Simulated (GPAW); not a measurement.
Computed results, one entry a study.

## CsI (honeycomb monolayer): G0W0 with GPAW, start to end

The cell holds 2 atoms: 1 Cs and 1 I. Cell: a = 6.186 Å, b = 6.186 Å, c = 11.400 Å, α = 90.0°, β = 90.0°, γ = 120.0°. Vacuum lies along c.

```xyz
2
Lattice="6.1857 0.0000 0.0000 -3.0928 5.3570 0.0000 0.0000 0.0000 11.4000" Properties=species:S:1:pos:R:3
Cs    0.0000    3.5713    5.6866
I     3.0928    1.7857    5.7132
```

- method: DFT, LDA, plane waves, PAW (and 1 further level or step)
- program: GPAW 26.7.0
- settings of one run: cutoff 550 eV, GPAW PAW setups 1.2.1 data release, 6×6×1 k-mesh
- cost: 4 runs, 4.7 min in all on 4 MPI ranks of Arm Neoverse V1, shared host (the runs of this entry)
- notes: Values taken over the cell’s volume include its vacuum. The start is a generated structure, not a measured one. Limits: no spin-orbit coupling. Bands and cutoff are finite, so the gap is not at the basis limit. The miss can reach some tenths of an eV and take either sign; the mesh is an error of its own. Mesh or cutoff lie under what a gap needs, so these runs test behaviour and cost; their gaps are not to be quoted.
- LDA gap: 3.90 eV, indirect (only 48 meV under the direct gap)
- G0W0 gap on the mesh: 6.69 eV
- GW settings: 3×3×1 mesh, 185 bands, screening to 36 eV, full frequency, Hilbert transform
- known limits: not at the basis limit; no spin-orbit coupling

G0W0 moves the gap on the mesh from 3.90 eV to 6.69 eV (+2.79 eV), with Z of 0.86 and 0.92 at the edges. Only 2 of the mesh's irreducible points were corrected, so a valley elsewhere could overtake.

[Paths, hosts, dates, memory and timing lines, banners, echoed tables and standing remarks are left out of the program output.]

[Logs are printed without paths, hosts, clocks, repeated set-up lines and the standing remarks that a program may print on its own settings, such as how far it seeks lower states.]

[Runs of the session that timed out or met a known fault of the program may be left out.]

[Hosts, paths, dates, database ids (printed as entryN), source tags and the programs' standing remarks are cut or masked in the printed files.]
